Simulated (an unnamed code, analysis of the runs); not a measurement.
# Scatterers in a linear Pt chain, part 5 of 5

Which defect blocks the current most, and in which spin?

unnamed code; DFT PBE, plane waves, PAW; relaxation of a chain's period (the session's first sound run).

So far, conductance of the junction (G₀): step 4 (transmission, 13 atoms, defect one atom moved sideways, not relaxed) 2.93; step 7 (transmission, 13 atoms, defect one Pt replaced by Cs) 0.289; step 10 (transmission between the leads, 14 atoms, defect Cl placed at the side, bridge …) 1.43.

## Step 11: Landauer integrals, 14 atoms

This step: Landauer integrals over the computed T(E), interpolated linearly between its energies (analysis of the runs above).

Numbers from this step:

```
conductance at 300 K, interpolated from T(E) : 1.415 G₀
thermopower at 300 K                         : 3.349 μV/K
Lorenz number over L0                        : 0.8127
```

T(E) held rigid; rough near sharp steps of T(E). Table of conductance at 300 K by shift of the leads' level:

shift of the leads' level (eV), log10 conductance at 300 K (G₀) and a bar from the least value:
```
    -1.65       -0.4 ######################
    -1.55       -0.4 ######################
    -1.50       -0.5 #####################
    -1.40       -0.6 ####################
    -1.35       -0.6 ###################
    -1.25       -0.5 #####################
    -1.20       -0.3 ########################
    -1.10        0.0 ###########################
    -1.05        0.1 ############################
    -0.95        0.2 ##############################
    -0.90        0.2 ##############################
    -0.80        0.2 ##############################
    -0.75        0.2 ##############################
    -0.65        0.2 ##############################
    -0.55        0.1 ############################
    -0.50        0.0 ############################
    -0.40        0.1 #############################
    -0.35        0.1 #############################
    -0.25        0.1 ############################
    -0.20        0.0 ############################
    -0.10        0.1 ############################
    -0.05        0.1 #############################
     0.05        0.1 #############################
     0.10        0.0 ###########################
     0.20       -0.3 ########################
     0.30       -0.6 ####################
     0.35       -0.8 ##################
     0.45       -1.1 #############
     0.50       -1.3 ###########
     0.60       -1.6 #######
     0.65       -1.8 #####
     0.75       -2.1 ##
     0.80       -2.2 
     1.35       -1.7 ######
     1.40       -1.4 ##########
     1.50       -1.0 ###############
     1.55       -0.9 ################
     1.65       -0.9 #################
```

T(E) held rigid; rough near sharp steps of T(E). Thermopower at 300 K against shift of the leads' level:

shift of the leads' level (eV), thermopower at 300 K (μV/K) and a bar from the least value:
```
    -1.65         -5 ###################
    -1.55         23 ########################
    -1.45         21 ########################
    -1.35         -5 ###################
    -1.25        -60 ##########
    -1.15        -43 ############
    -1.05        -25 ################
    -0.95        -11 ##################
    -0.85         -2 ####################
    -0.75         -1 ####################
    -0.65         16 #######################
    -0.55         12 ######################
    -0.45         -9 ##################
    -0.35          3 ####################
    -0.25         12 ######################
    -0.20         10 ######################
    -0.10        -20 ################
     0.00          3 ####################
     0.10         42 ###########################
     0.20         51 #############################
     0.30         59 ##############################
     0.40         59 ##############################
     0.50         57 ##############################
     0.60         56 #############################
     0.70         51 #############################
     0.80         49 ############################
     1.35       -116 
     1.45        -65 #########
     1.55        -27 ###############
     1.65          0 ####################
```

The two levels move by half the bias each and T(E) is held rigid. Current from the zero-bias T(E) against bias:

```tsv
bias (V)	current from the zero-bias T(E) (μA)
0.000	0
0.100	10.6
0.200	19.8
0.300	27.2
0.400	33.4
0.500	39.3
0.600	45.0
0.700	50.7
0.800	56.3
0.900	61.2
1.000	65.7
1.100	70.2
1.200	75.1
1.300	80.6
1.400	86.7
1.500	93.0
1.600	99.2
1.700	105
1.800	112
1.900	118
2.000	123
```

The thermopower is 3.35 μV/K. The Lorenz ratio is 0.81, where the Wiedemann-Franz law gives 1. Moving the level by up to 0.1 eV either way gives -20 to 42 μV/K.

## Step 12: A repeat with changed settings

This step: DFT PBE, plane waves, PAW; transmission of a junction in a chain; changed: scf.eigensolver.kind = "davidson", basis.ecutrho_ratio = 6 (unnamed code).

System of this step: linear Pt chain, one atom moved sideways, not relaxed. The cell holds 13 atoms: 13 Pt. Cell: a = 7.500 Å, b = 7.500 Å, c = 30.570 Å, α = 90.0°, β = 90.0°, γ = 90.0°. Regions: held atoms, 8 atoms (8 Pt); free atoms, 5 atoms (5 Pt). Vacuum lies along a and b. The structure's axis is c.

The atoms of the transmission run (one atom moved sideways, not relaxed) are kept and the input is varied, to see whether the result depends on it. The ELF is not written this time.

input.yaml

```yaml
crystal:
  lattice:
    - [7.5, 0.0, 0.0]
    - [0.0, 7.5, 0.0]
    - [0.0, 0.0, 30.569710387]
  atoms:
    - { symbol: Pt, position: [0.5, 0.5, 0.0] }
    - { symbol: Pt, position: [0.5, 0.5, 0.076923077] }
    - { symbol: Pt, position: [0.5, 0.5, 0.153846154] }
    - { symbol: Pt, position: [0.5, 0.5, 0.230769231] }
    - { symbol: Pt, position: [0.5, 0.5, 0.307692308] }
    - { symbol: Pt, position: [0.5, 0.5, 0.384615385] }
    - { symbol: Pt, position: [0.606666667, 0.5, 0.461538462] }
    - { symbol: Pt, position: [0.5, 0.5, 0.538461538] }
    - { symbol: Pt, position: [0.5, 0.5, 0.615384615] }
    - { symbol: Pt, position: [0.5, 0.5, 0.692307692] }
    - { symbol: Pt, position: [0.5, 0.5, 0.769230769] }
    - { symbol: Pt, position: [0.5, 0.5, 0.846153846] }
    - { symbol: Pt, position: [0.5, 0.5, 0.923076923] }
kpoints:
  mp_grid: { grid: [1, 1, 4] }
scf:
  occupations: { method: fermi_dirac, width: 0.05 }
  eigensolver: { kind: davidson }
hamiltonian:
  xc: pbe
output:
  transmission:
    e_range: [-2, 2]
    de: 0.035
    kmesh: [1, 1]
    reduced_basis: true
    leads: [[12, 0]]
  dos: { projected: true, e_range: [-4, 3] }
  write_potential: true
  write_density: true
  volumetric_format: npy
basis:
  ecutrho_ratio: 6
```

Command:

```sh
$ dft run input.yaml --threads 4 --pin off --max-ram 8192MiB --backend cpu --events-out ev --progress --plain --runs-dir out
```

Numbers of over 12 decimals in the logs are rounded to 6 here.

Log:

```text
[...]
Crystal: 13 atoms, lattice volume = 1719.546 Å³
Basis set: ecut = 420 eV, 33703 PW (Γ)
Bands: 141, of which v1, the nominal top of the filled ones, is band 117 counted from 1 (116 counted from 0)
Symmetry: 4 space group operations
[...]
k-points: 3 of 4
[...]
SCF iter   1: F=—  HF=-162765.543554 eV  |F-HF|=—  |Δ(HF+E_count)|=         —  Δρ=7.53e-3  dr2=5.35e0  ethr=1.77e-3  ⟨swp⟩=17.3  Hψ=1783  notcnv=0
[...]
SCF iter   9: F=-162765.525408 eV  HF=-162765.525408 eV  |F-HF|=4.35e-8  |Δ(HF+E_count)|=   1.16e-8  Δρ=1.61e-6  dr2=6.78e-8  ethr=4.28e-10  ⟨swp⟩=3.7  Hψ=829  notcnv=0  defer=2
the search or the solves at the SCF's close seem to have found levels that the self-consistency loop had missed (the run counts 1). By its estimate they hold under 1e-12 electrons; where the run keeps them, the occupations were computed again with them
SCF 1 converged in 9 iterations: F = -162765.525408 eV  dr2 = 6.78e-8
[...]
transmission: 38 of 228 steps passed
transmission: 76 of 228 steps passed
[...]
transmission: 228 of 228 steps passed
[...]
SCF converged after 9 iterations
Free energy (F): -162765.525408 eV
[...]
Internal energy: -162765.356420 eV  (E = F + TS)
E sigma→0 (E₀):  -162765.440914 eV
Entropy (-TS):   -0.168988 eV (-12.999 meV/atom)
Fermi energy:    -2.801287 eV
[...]
--- Band table (eV) ---
  k-point 0: bands = [... 113 lower, -3.2120, -3.0381, -2.9773, -2.7988, -2.6796, -2.5932, -2.5839, -2.5263, ... 20 higher]
  k-point 1: bands = [... 113 lower, -3.1545, -3.1043, -2.9388, -2.8069, -2.7313, -2.7248, -2.6169, -2.5088, ... 20 higher]
  k-point 2: bands = [... 113 lower, -3.1532, -3.0328, -2.9858, -2.9034, -2.8688, -2.6314, -2.6089, -2.5169, ... 20 higher]
--- Transmission ---
  basis      : 497 plane waves across, 38 finite elements along
  points     : 1, standing for a mesh of 1 x 1
[...]
filled         : 3.9 meV over the level at which it is neutral
    channels       : 4.000000e0 a spin
[...]
junction   : crystal 0 to crystal 0, -0.48 to 27.74 Å
    transmission   : 2.947787e0 a spin
[...]
conductance    : 4.0353e14 S/m² at 300 K (4.0333e14 on every other energy)
[...]
resistance     : 6.6321e-4 Ω µm² beyond half of each lead's own
```

Run time: 45 s. Hardware: 4 threads of Intel Xeon Platinum 8375C at 2.90GHz (Ice Lake), shared host; peak memory 3.8 GiB.

Numbers from this step:

```
energy at zero smearing                                      : -162765.4409 eV
transmission at the energy nearest the Fermi level, one spin : 2.948
step of the lead's Hamiltonian                               : 10.6 meV
conductance of the junction                                  : 2.930 G₀
```

Transmission, one spin against energy, zero at the Fermi level:

energy (eV), transmission, one spin and a bar from the least value:
```
    -2.00       2.56 ############
    -1.90       2.62 #############
    -1.79       2.69 #############
    -1.69       2.97 ###############
    -1.58       3.14 #################
    -1.48       3.20 #################
    -1.37       3.42 ###################
    -1.23       3.96 #######################
    -1.12       4.40 ##########################
    -1.02       4.82 #############################
    -0.92       4.98 ##############################
    -0.81       4.93 ##############################
    -0.70       4.91 #############################
    -0.60       4.43 ##########################
    -0.49       3.50 ###################
    -0.39       2.78 ##############
    -0.28       2.91 ###############
    -0.18       2.98 ###############
    -0.07       2.99 ################
    -0.01       2.95 ###############
     0.07       2.84 ##############
     0.17       2.57 ############
     0.28       2.18 ##########
     0.38       1.69 ######
     0.48       1.62 ######
     0.59       1.54 #####
     0.69       1.44 ####
     0.80       1.28 ###
     0.91       0.98 #
     1.01       0.94 #
     1.11       0.93 
     1.22       0.92 
     1.36       0.91 
     1.47       0.90 
     1.57       0.89 
     1.68       0.89 
     1.78       0.88 
     1.89       0.87 
     1.99       0.87
```

Table of open channels of the lead, one spin by energy, zero at the Fermi level:

```tsv
energy (eV)	open channels of the lead, one spin
-2.00	3
-1.90	3
-1.79	4
-1.69	4
-1.58	6
-1.48	6
-1.37	6
-1.23	6
-1.12	6
-1.02	6
-0.92	6
-0.81	6
-0.70	6
-0.60	6
-0.49	6
-0.39	4
-0.28	4
-0.18	4
-0.07	4
-0.01	4
0.07	4
0.17	4
0.28	4
0.38	3
0.48	3
0.59	3
0.69	3
0.80	3
0.91	1
1.01	1
1.11	1
1.22	1
1.36	1
1.47	1
1.57	1
1.68	1
1.78	1
1.89	1
1.99	1
```

It took 45 s against 39 s for the run it varies, and the conductance is 2.93 G₀ against 2.93 G₀.

The transmission at the energy nearest the Fermi level, one spin, channels at the energy nearest the Fermi level, one spin, step of the lead's Hamiltonian and conductance of the junction stay within 0.2 % plus 0.001 of the run it varies.

## Step 13: Results

| Quantity | Value |
| --- | --- |
| conductance of the perfect wire | 4.00 G₀ |
| conductance, one atom moved sideways, not relaxed | 2.93 G₀ |
| thermopower, one atom moved sideways, not relaxed | 2.84 μV/K |
| conductance, one Pt replaced by Cs | 0.289 G₀ |
| thermopower, one Pt replaced by Cs | -0.347 μV/K |
| conductance, Cl placed at the side, bridge site | 1.43 G₀ |
| thermopower, Cl placed at the side, bridge site | 3.35 μV/K |

What this shows: The lowest conductance comes with one Pt replaced by Cs (0.289 G₀) and the highest with one atom moved sideways, not relaxed (2.93 G₀). With one atom moved sideways, not relaxed, 73 % of the conductance of that run's own lead (4.00 G₀) is left. With one Pt replaced by Cs, 7 % of the conductance of that run's own lead (4.00 G₀) is left, so it blocks most of the current. With Cl placed at the side, bridge site, 36 % of the conductance of that run's own lead (4.00 G₀) is left. Transport is coherent and elastic here: the atoms are frozen, so scattering by vibrations plays no part. With Cl placed at the side, bridge site several atoms of the wire itself moved far in the relaxation, so the changed stretch between the held leads may scatter as well as the defect. Adsorbates are named by the site where they were placed; the distances after each relaxation show where they ended. The free region is short: held atoms still bear up to 0.4 eV/Å after a relaxation. Spin-orbit coupling is left out, which matters for the bands of heavy atoms. One term of the program's error estimate for a conductance, of a junction or of the perfect wire, reaches 14 % in this session. A junction with open d shells ran without spin, and none was tried there; atoms at the junction may want a moment. A cell with an odd number of electrons ran without spin; a level of the scatterer near the Fermi level could split if spin were allowed. The program marked the mesh across the current as unconverged: one point across may be too few, as where atoms come near their images or a face has no vacuum. The lead's cell of one atom keeps the chain straight and evenly spaced; a zigzag or dimerised form may lie lower.

[Logs are printed without paths, hosts, clocks, repeated set-up lines and the standing remarks that a program may print on its own settings, such as how far it seeks lower states.]

[Hosts, paths, dates, database ids (printed as entryN), source tags and the programs' standing remarks are cut or masked in the printed files.]
